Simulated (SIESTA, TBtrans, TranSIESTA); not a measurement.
# Transport through 1 layer of Rh in Ta(100), on the host's in-plane sites, first of a series, part 3 of 4

Aim: the trend of the conductance over a series that starts from 1 layer of Rh in Ta(100), on the host's in-plane sites. The current runs along the third cell vector; the first and last atoms are layers of the leads.

SIESTA 5.4.2, TranSIESTA 5.4.2 and TBtrans 5.4.2; PBE, numerical atomic orbitals (DZP), PseudoDojo norm-conserving files converted to PSML; Green functions with half-infinite leads (the session's first sound run).

So far, conductance (G₀): step 4 (T(E) at 0 V, 14 atoms, case layers 1) 1.23; step 6 (2 layers of Rh in Ta(100), on the host's in-plane sites, case …) 1.09. Also open channels of the lead: step 4 2.56; step 6 2.56.

## Step 8: T(E) at 0 V, 16 atoms, case layers 3

This step: PBE, numerical atomic orbitals (DZP), PseudoDojo norm-conserving files converted to PSML; open system by non-equilibrium Green functions (TBtrans 5.4.2).

TBT.fdf

```
TS.Voltage 0 eV
%block TBT.k
  16 0 0 0.0
  0 16 0 0.0
  0 0 1 0.0
%endblock TBT.k
%block TBT.Contour.line
  from -1.02 eV to 1.02 eV
  delta 0.04 eV
  method mid-rule
%endblock TBT.Contour.line
TBT.T.Bulk true
TBT.DOS.Gf true
TBT.T.Eig 0
TBT.Elecs.Eta 0.0001 eV
%include DEV.fdf
```

Run with:

```sh
OMP_NUM_THREADS=1 mpirun -n 4 tbtrans TBT.fdf > s2.tbt0.out
```

Output:

```text
[set-up: chosen lines alone; mixer, timer, moment and ruler lines and repeats of a warning are left out throughout]
                           *  WELCOME TO TBtrans  *
reinit: Reading from file TBT.fdf
reinit: System Label: DEV
tbt: Number of transport k-points = 130
tbt: Electronic temperature (reference)             =  300.0000 K
tbt: No applied bias
tbt:           >> Electrodes <<
tbt: >> Left
tbt:   Chemical shift                               =    0.000000 eV
tbt:   Electronic temperature                       =  300.000000 K
[...]
tbt:   Electronic temperature                       =  300.000000 K
tbt:   Electrode self-energy imaginary Eta          =  0.1000E-03 eV
ts:              >> TBtrans contour <<
 Left principal cell is perfect!
 Right principal cell is perfect!
Region (8): [A]-device
  [ 5 -- 12 ]
  [ 1 -- 4 ]
  [ 5 -- 9 ]
  [ 13 -- 16 ]
  [ 8 -- 12 ]
Region (3): [TRI] device region
tbt: [memory] sum of electrode and sparse: 11.082 MB
tbt: Estimated file size of DEV.TBT.nc: 7.773 MB
[...]
Currents (ensure entire Fermi function window):
Left -> Right, V [V] / I [A]:  0.00000     V /  0.00000     A
Left -> Right, V [V] / P [W]:  0.00000     V /  0.00000     W
```

Elapsed: 90 s, on 4 MPI ranks of Arm Neoverse V1, shared host; peak memory 0.2 GiB.

One spin. Table of transmission by energy, zero at the Fermi level:

```tsv
energy (eV)	transmission
-1.000	0.769
-0.960	0.835
-0.880	0.863
-0.840	0.842
-0.800	0.775
-0.720	0.792
-0.680	0.872
-0.640	0.871
-0.560	0.864
-0.520	0.812
-0.440	0.852
-0.400	0.909
-0.360	1.03
-0.280	1.16
-0.240	1.15
-0.200	1.12
-0.120	1.12
-0.080	1.10
-0.040	1.06
0.000	1.01
0.040	0.952
0.080	0.928
0.120	0.905
0.200	0.826
0.240	0.759
0.280	0.707
0.360	0.622
0.400	0.579
0.440	0.526
0.520	0.454
0.560	0.418
0.640	0.414
0.680	0.412
0.720	0.408
0.800	0.398
0.840	0.408
0.880	0.412
0.960	0.378
1.000	0.354
```

The conductance is 1.01 G0, 18 % under that of the case layers 1. By hand: Mott's formula S = −(π²k²T/3e) d ln T/dE has the factor 7.33 µV/K × eV at 300 K; T(−0.05 eV) = 1.068 and T(+0.05 eV) = 0.9460 give a slope of -1.21 per eV and S ≈ 8.90 µV/K, against 7.78 from the full integral. Per area that is a resistance of 0.00141 Ω µm², or 0.854 fΩ m² once the contact resistance of the lead's 2.557 channels (thermal mean) is taken off.

## Step 9: Self-consistent junction, 0 V, 16 atoms, case layers 4

This step: PBE, numerical atomic orbitals (DZP), PseudoDojo norm-conserving files converted to PSML; open system by non-equilibrium Green functions (TranSIESTA 5.4.2).

System of this step: 4 layers of Rh in Ta(100), on the host's in-plane sites. The cell holds 16 atoms: 12 Ta and 4 Rh. Its edges and angles: a = 3.320 Å, b = 3.320 Å, c = 25.017 Å, α = 90.0°, β = 90.0°, γ = 90.0°. Regions: left electrode layer, 4 atoms (4 Ta); scattering region, 8 atoms (4 Ta and 4 Rh); right electrode layer, 4 atoms (4 Ta). The structure's axis is c.

Changed here: layers 4.

DEV.fdf

```
SystemLabel DEV
NumberOfAtoms 16
NumberOfSpecies 2
%block ChemicalSpeciesLabel
  1 73 Ta
  2 45 Rh
%endblock ChemicalSpeciesLabel
LatticeConstant 1.0 Ang
%block LatticeVectors
  3.320000 0.000000 0.000000
  0.000000 3.320000 0.000000
  0.000000 0.000000 25.017065
%endblock LatticeVectors
AtomicCoordinatesFormat Ang
%block AtomicCoordinatesAndAtomicSpecies
  0.000000 0.000000 0.830000 1
  1.660000 1.660000 2.490000 1
  0.000000 0.000000 4.150000 1
  1.660000 1.660000 5.810000 1
  0.000000 0.000000 7.470000 1
  1.660000 1.660000 9.130000 1
  0.000000 0.000000 10.597133 2
  1.660000 1.660000 11.871399 2
  0.000000 0.000000 13.145665 2
  1.660000 1.660000 14.419932 2
  0.000000 0.000000 15.887065 1
  1.660000 1.660000 17.547065 1
  0.000000 0.000000 19.207065 1
  1.660000 1.660000 20.867065 1
  0.000000 0.000000 22.527065 1
  1.660000 1.660000 24.187065 1
%endblock AtomicCoordinatesAndAtomicSpecies
XC.Functional GGA
XC.Authors PBE
PAO.BasisSize DZP
PAO.EnergyShift 0.01 Ry
PAO.SplitNorm 0.15
Mesh.Cutoff 300 Ry
ElectronicTemperature 300 K
Spin non-polarized
MaxSCFIterations 200
SCF.MustConverge true
SCF.DM.Tolerance 0.002
SCF.H.Tolerance 0.03 eV
TS.SCF.DM.Tolerance 0.0001
TS.SCF.H.Tolerance 2.205e-04 Ry
SCF.Mixer.Method Pulay
SCF.Mixer.Weight 0.05
SCF.Mixer.History 10
WriteMullikenPop 1
%block kgrid.MonkhorstPack
  8 0 0 0.0
  0 8 0 0.0
  0 0 2 0.0
%endblock kgrid.MonkhorstPack
%block TS.Elecs
  Left
  Right
%endblock TS.Elecs
%block TS.Elec.Left
  HS ELEC.TSHS
  DM-init bulk
  chemical-potential Left
  semi-inf-direction -A3
  electrode-position 1
  bulk true
  Eta 0.0001 eV
  Out-of-core true
  tbt.Out-of-core false
%endblock TS.Elec.Left
%block TS.Elec.Right
  HS ELEC.TSHS
  DM-init bulk
  chemical-potential Right
  semi-inf-direction +A3
  electrode-position end -1
  bulk true
  Eta 0.0001 eV
  Out-of-core true
  tbt.Out-of-core false
%endblock TS.Elec.Right
%block TS.ChemPots
  Left
  Right
%endblock TS.ChemPots
%block TS.ChemPot.Left
  mu V/2
  contour.eq
    begin
      C-Left
      T-Left
    end
%endblock TS.ChemPot.Left
%block TS.Contour.C-Left
  part circle
  from -100.0 eV + V/2 to -10 kT + V/2
  points 40
  method g-legendre
%endblock TS.Contour.C-Left
%block TS.Contour.T-Left
  part tail
  from prev to inf
  points 10
  method g-fermi
%endblock TS.Contour.T-Left
%block TS.ChemPot.Right
  mu -V/2
  contour.eq
    begin
      C-Right
      T-Right
    end
%endblock TS.ChemPot.Right
%block TS.Contour.C-Right
  part circle
  from -100.0 eV - V/2 to -10 kT - V/2
  points 40
  method g-legendre
%endblock TS.Contour.C-Right
%block TS.Contour.T-Right
  part tail
  from prev to inf
  points 10
  method g-fermi
%endblock TS.Contour.T-Right
TS.Elecs.Neglect.Principal true
TS.Contours.Eq.Pole 2.5 eV
%block TS.Contours.nEq
  neq
%endblock TS.Contours.nEq
%block TS.Contour.nEq.neq
  part line
  from -|V|/2 - 5 kT to |V|/2 + 5 kT
  delta 0.02 eV
  method mid-rule
%endblock TS.Contour.nEq.neq
Diag.ParallelOverK true
SaveElectrostaticPotential true
DM.UseSaveDM true
SolutionMethod transiesta
TS.Voltage 0 eV
TS.SCF.dQ.Converge false
TS.Contours.nEq.Eta 0.005 eV
```

Run with:

```sh
OMP_NUM_THREADS=1 mpirun -n 4 siesta DEV.fdf > s3.scf0.out
```

Output:

```text
[...]
initatomlists: Number of atoms, orbitals, and projectors:     16   304   456
siesta: k-grid: Number of k-points = 77
ts: Voltage                                         =    0.0000 Volts
Attempting to read DM, EDM from TSDE file... Failed...
Attempting to read DM from file... Failed...
InitMesh: MESH = 36 x 36 x 270 = 349920
[...]
iscf     Eharris(eV)        E_KS(eV)     FreeEng(eV)     dDmax    Ef(eV) dHmax(eV)
[...]
ts-scf:   14   -38714.709713   -38714.800134   -38714.800134  0.001415 -3.673855  0.009483
[...]
ts-scf:   16   -38714.806736   -38714.808114   -38714.808114  0.000161 -3.673855  0.002945
ts-q:   118.019    49.985     1.997    49.985     1.997 -0.250E-02
ts-scf:   17   -38714.817268   -38714.812678   -38714.812678  0.000039 -3.673855  0.001225
[...]
SCF Convergence by DM+H criterion
max |DM_out - DM_in|         :     0.0000391217
max |H_out - H_in|      (eV) :     0.0012253030
     Q(TS) - Q(dev)          :    -0.0024982764
SCF cycle converged after 17 iterations
Total charge                  [Q]  :    223.99750
Excess charge                [dQ]  : -2.49828E-03
siesta:         Total =  -34012.197910
siesta:         Fermi =      -3.673855
Job completed
```

The job ended after 3.6 min (4 MPI ranks; peak memory 1.1 GiB).

The open region is not held to a fixed charge; it ends 0.0025 electron under neutrality, which is small. The largest force on an atom between the electrode layers and over 3 Å from them is 2.0 eV/Å, so this geometry lies well off its minimum at this level.

## Step 10: Transmission at zero bias, 16 atoms, case layers 4

This step: PBE, numerical atomic orbitals (DZP), PseudoDojo norm-conserving files converted to PSML; open system by non-equilibrium Green functions (TBtrans 5.4.2).

TBT.fdf is that of step 8.

Run with:

```sh
OMP_NUM_THREADS=1 mpirun -n 4 tbtrans TBT.fdf > s3.tbt0.out
```

Output:

```text
[set-up: chosen lines alone; mixer, timer, moment and ruler lines and repeats of a warning are left out throughout]
                           *  WELCOME TO TBtrans  *
reinit: Reading from file TBT.fdf
reinit: System Label: DEV
tbt: Number of transport k-points = 130
tbt: Electronic temperature (reference)             =  300.0000 K
tbt: No applied bias
tbt:           >> Electrodes <<
tbt: >> Left
tbt:   Chemical shift                               =    0.000000 eV
tbt:   Electronic temperature                       =  300.000000 K
[...]
tbt:   Electronic temperature                       =  300.000000 K
tbt:   Electrode self-energy imaginary Eta          =  0.1000E-03 eV
ts:              >> TBtrans contour <<
 Left principal cell is perfect!
 Right principal cell is perfect!
Region (8): [A]-device
  [ 5 -- 12 ]
  [ 1 -- 4 ]
  [ 5 -- 9 ]
  [ 13 -- 16 ]
  [ 8 -- 12 ]
Region (3): [TRI] device region
tbt: [memory] sum of electrode and sparse: 10.882 MB
tbt: Estimated file size of DEV.TBT.nc: 7.773 MB
[...]
Currents (ensure entire Fermi function window):
Left -> Right, V [V] / I [A]:  0.00000     V /  0.00000     A
Left -> Right, V [V] / P [W]:  0.00000     V /  0.00000     W
```

The job ended after 90 s (4 MPI ranks; peak memory 0.2 GiB).

One spin. Table of transmission by energy, zero at the Fermi level:

```tsv
energy (eV)	transmission
-1.000	0.703
-0.960	0.735
-0.920	0.710
-0.880	0.681
-0.800	0.616
-0.720	0.598
-0.640	0.649
-0.600	0.585
-0.520	0.707
-0.440	0.688
-0.360	0.777
-0.320	0.805
-0.240	0.869
-0.160	0.909
-0.120	0.944
-0.040	0.967
0.000	0.940
0.040	0.966
0.120	0.844
0.160	0.794
0.240	0.732
0.320	0.743
0.360	0.707
0.440	0.660
0.520	0.518
0.600	0.453
0.640	0.470
0.720	0.438
0.800	0.502
0.880	0.384
0.920	0.321
1.000	0.248
```

The conductance is 0.949 G0, 23 % under that of the case layers 1. Per area that is a resistance of 0.00150 Ω µm², or 0.944 fΩ m² once the contact resistance of the lead's 2.557 channels (thermal mean) is taken off.

## Step 11: Self-consistent junction, 0 V, 18 atoms, case layers 5

This step: PBE, numerical atomic orbitals (DZP), PseudoDojo norm-conserving files converted to PSML; open system by non-equilibrium Green functions (TranSIESTA 5.4.2).

System of this step: 5 layers of Rh in Ta(100), on the host's in-plane sites. The cell holds 18 atoms: 13 Ta and 5 Rh. Its edges and angles: a = 3.320 Å, b = 3.320 Å, c = 27.951 Å, α = 90.0°, β = 90.0°, γ = 90.0°. Regions: left electrode layer, 4 atoms (4 Ta); scattering region, 10 atoms (5 Ta and 5 Rh); right electrode layer, 4 atoms (4 Ta). The structure's axis is c.

Changed here: layers 5.

DEV.fdf: that of step 9 with these lines changed.

```diff
@@ -1,3 +1,3 @@
 SystemLabel DEV
-NumberOfAtoms 16
+NumberOfAtoms 18
 NumberOfSpecies 2
@@ -11,3 +11,3 @@
   0.000000 3.320000 0.000000
-  0.000000 0.000000 25.017065
+  0.000000 0.000000 27.951331
 %endblock LatticeVectors
@@ -25,8 +25,10 @@
   1.660000 1.660000 14.419932 2
-  0.000000 0.000000 15.887065 1
-  1.660000 1.660000 17.547065 1
-  0.000000 0.000000 19.207065 1
-  1.660000 1.660000 20.867065 1
-  0.000000 0.000000 22.527065 1
-  1.660000 1.660000 24.187065 1
+  0.000000 0.000000 15.694198 2
+  1.660000 1.660000 17.161331 1
+  0.000000 0.000000 18.821331 1
+  1.660000 1.660000 20.481331 1
+  0.000000 0.000000 22.141331 1
+  1.660000 1.660000 23.801331 1
+  0.000000 0.000000 25.461331 1
+  1.660000 1.660000 27.121331 1
 %endblock AtomicCoordinatesAndAtomicSpecies
```

Run with:

```sh
OMP_NUM_THREADS=1 mpirun -n 4 siesta DEV.fdf > s4.scf0.out
```

Output:

```text
[...]
initatomlists: Number of atoms, orbitals, and projectors:     18   342   506
siesta: k-grid: Number of k-points = 77
ts: Voltage                                         =    0.0000 Volts
Attempting to read DM, EDM from TSDE file... Failed...
Attempting to read DM from file... Failed...
InitMesh: MESH = 36 x 36 x 300 = 388800
[...]
iscf     Eharris(eV)        E_KS(eV)     FreeEng(eV)     dDmax    Ef(eV) dHmax(eV)
[...]
ts-scf:   28   -43676.267806   -43676.232882   -43676.232882  0.000471 -3.670675  0.021259
[...]
ts-scf:   30   -43676.247869   -43676.240529   -43676.240529  0.000217 -3.670675  0.005237
ts-q:   147.990    49.985     1.997    49.985     2.025 -0.215E-02
ts-scf:   31   -43676.227625   -43676.234095   -43676.234095  0.000066 -3.670675  0.002041
[...]
SCF Convergence by DM+H criterion
max |DM_out - DM_in|         :     0.0000655724
max |H_out - H_in|      (eV) :     0.0020410588
     Q(TS) - Q(dev)          :    -0.0021548921
SCF cycle converged after 31 iterations
Total charge                  [Q]  :    253.99785
Excess charge                [dQ]  : -2.15489E-03
siesta:         Total =  -38973.619327
siesta:         Fermi =      -3.670675
Job completed
```

The job ended after 6.3 min (4 MPI ranks; peak memory 1.1 GiB).

The open region is not held to a fixed charge; it ends 0.0022 electron under neutrality, which is small. The largest force on an atom between the electrode layers and over 3 Å from them is 1.8 eV/Å, so this geometry lies well off its minimum at this level.

## Step 12: Transmission at zero bias, 18 atoms, case layers 5

This step: PBE, numerical atomic orbitals (DZP), PseudoDojo norm-conserving files converted to PSML; open system by non-equilibrium Green functions (TBtrans 5.4.2).

TBT.fdf is that of step 10.

Run with:

```sh
OMP_NUM_THREADS=1 mpirun -n 4 tbtrans TBT.fdf > s4.tbt0.out
```

Output:

```text
[set-up: chosen lines alone; mixer, timer, moment and ruler lines and repeats of a warning are left out throughout]
                           *  WELCOME TO TBtrans  *
reinit: Reading from file TBT.fdf
reinit: System Label: DEV
tbt: Number of transport k-points = 130
tbt: Electronic temperature (reference)             =  300.0000 K
tbt: No applied bias
tbt:           >> Electrodes <<
tbt: >> Left
tbt:   Chemical shift                               =    0.000000 eV
tbt:   Electronic temperature                       =  300.000000 K
[...]
tbt:   Electronic temperature                       =  300.000000 K
tbt:   Electrode self-energy imaginary Eta          =  0.1000E-03 eV
ts:              >> TBtrans contour <<
 Left principal cell is perfect!
 Right principal cell is perfect!
Region (10): [A]-device
  [ 5 -- 14 ]
  [ 1 -- 4 ]
  [ 5 -- 9 ]
  [ 15 -- 18 ]
  [ 10 -- 14 ]
Region (3): [TRI] device region
tbt: [memory] sum of electrode and sparse: 11.828 MB
tbt: Estimated file size of DEV.TBT.nc: 8.734 MB
[...]
Currents (ensure entire Fermi function window):
Left -> Right, V [V] / I [A]:  0.00000     V /  0.00000     A
Left -> Right, V [V] / P [W]:  0.00000     V /  0.00000     W
```

It took 94 s on 4 MPI ranks; peak memory 0.21 GiB.

One spin. The transmission by energy, zero at the Fermi level:

energy (eV), transmission and a bar from the least value:
```
   -1.000       0.82 ##################
   -0.920       0.81 ##################
   -0.880       0.81 ##################
   -0.800       0.67 #############
   -0.720       0.57 #########
   -0.640       0.70 ##############
   -0.600       0.65 ############
   -0.520       0.84 ###################
   -0.440       0.91 #####################
   -0.360       1.08 ###########################
   -0.320       1.07 ##########################
   -0.240       1.15 #############################
   -0.200       1.17 ##############################
   -0.160       1.14 #############################
   -0.120       1.06 ##########################
   -0.040       1.01 ########################
    0.000       0.99 ########################
    0.040       0.94 ######################
    0.120       0.86 ###################
    0.160       0.81 ##################
    0.240       0.82 ##################
    0.320       0.79 #################
    0.360       0.76 ################
    0.440       0.75 ################
    0.520       0.70 ##############
    0.600       0.51 #######
    0.640       0.48 ######
    0.720       0.39 ###
    0.800       0.33 #
    0.880       0.38 ###
    0.920       0.37 ###
    1.000       0.30
```

The conductance is 0.981 G0, 20 % under that of the case layers 1. Per area that is a resistance of 0.00145 Ω µm², or 0.894 fΩ m² once the contact resistance of the lead's 2.557 channels (thermal mean) is taken off.

## Step 13: Self-consistent junction, 0 V, 18 atoms, case layers 6

This step: PBE, numerical atomic orbitals (DZP), PseudoDojo norm-conserving files converted to PSML; open system by non-equilibrium Green functions (TranSIESTA 5.4.2).

System of this step: 6 layers of Rh in Ta(100), on the host's in-plane sites. The cell holds 18 atoms: 12 Ta and 6 Rh. Its edges and angles: a = 3.320 Å, b = 3.320 Å, c = 27.566 Å, α = 90.0°, β = 90.0°, γ = 90.0°. Regions: left electrode layer, 4 atoms (4 Ta); scattering region, 10 atoms (4 Ta and 6 Rh); right electrode layer, 4 atoms (4 Ta). The structure's axis is c.

Changed here: layers 6.

DEV.fdf: that of step 11 with these lines changed.

```diff
@@ -11,3 +11,3 @@
   0.000000 3.320000 0.000000
-  0.000000 0.000000 27.951331
+  0.000000 0.000000 27.565597
 %endblock LatticeVectors
@@ -26,9 +26,9 @@
   0.000000 0.000000 15.694198 2
-  1.660000 1.660000 17.161331 1
-  0.000000 0.000000 18.821331 1
-  1.660000 1.660000 20.481331 1
-  0.000000 0.000000 22.141331 1
-  1.660000 1.660000 23.801331 1
-  0.000000 0.000000 25.461331 1
-  1.660000 1.660000 27.121331 1
+  1.660000 1.660000 16.968464 2
+  0.000000 0.000000 18.435597 1
+  1.660000 1.660000 20.095597 1
+  0.000000 0.000000 21.755597 1
+  1.660000 1.660000 23.415597 1
+  0.000000 0.000000 25.075597 1
+  1.660000 1.660000 26.735597 1
 %endblock AtomicCoordinatesAndAtomicSpecies
```

Run with:

```sh
OMP_NUM_THREADS=1 mpirun -n 4 siesta DEV.fdf > s5.scf0.out
```

Output:

```text
[...]
initatomlists: Number of atoms, orbitals, and projectors:     18   342   492
siesta: k-grid: Number of k-points = 77
ts: Voltage                                         =    0.0000 Volts
Attempting to read DM, EDM from TSDE file... Failed...
Attempting to read DM from file... Failed...
InitMesh: MESH = 36 x 36 x 288 = 373248
[...]
iscf     Eharris(eV)        E_KS(eV)     FreeEng(eV)     dDmax    Ef(eV) dHmax(eV)
[...]
ts-scf:   14   -45095.668084   -45095.683514   -45095.683514  0.000357 -3.664861  0.005908
[...]
ts-scf:   16   -45095.700051   -45095.697145   -45095.697145  0.000181 -3.664861  0.004234
ts-q:   152.023    49.985     1.995    49.985     1.995 -0.177E-02
ts-scf:   17   -45095.695436   -45095.696285   -45095.696285  0.000060 -3.664861  0.002314
[...]
SCF Convergence by DM+H criterion
max |DM_out - DM_in|         :     0.0000601202
max |H_out - H_in|      (eV) :     0.0023135967
     Q(TS) - Q(dev)          :    -0.0017685656
SCF cycle converged after 17 iterations
Total charge                  [Q]  :    257.99823
Excess charge                [dQ]  : -1.76857E-03
siesta:         Total =  -40393.081517
siesta:         Fermi =      -3.664861
Job completed
```

Elapsed: 4.6 min, on 4 MPI ranks; peak memory 1.1 GiB.

The open region is not held to a fixed charge; it ends 0.0018 electron under neutrality, which is small. The largest force on an atom between the electrode layers and over 3 Å from them is 1.4 eV/Å, so this geometry lies well off its minimum at this level.

(Continued in part 4 of 4.)

[Logs are printed without paths, hosts, clocks, repeated set-up lines and the standing remarks that a program may print on its own settings, such as how far it seeks lower states.]

[Hosts, paths, dates, database ids (printed as entryN), source tags and the programs' standing remarks are cut or masked in the printed files.]

[The hand estimate by Mott's formula is printed only where it lies within 25 % of the full integral.]
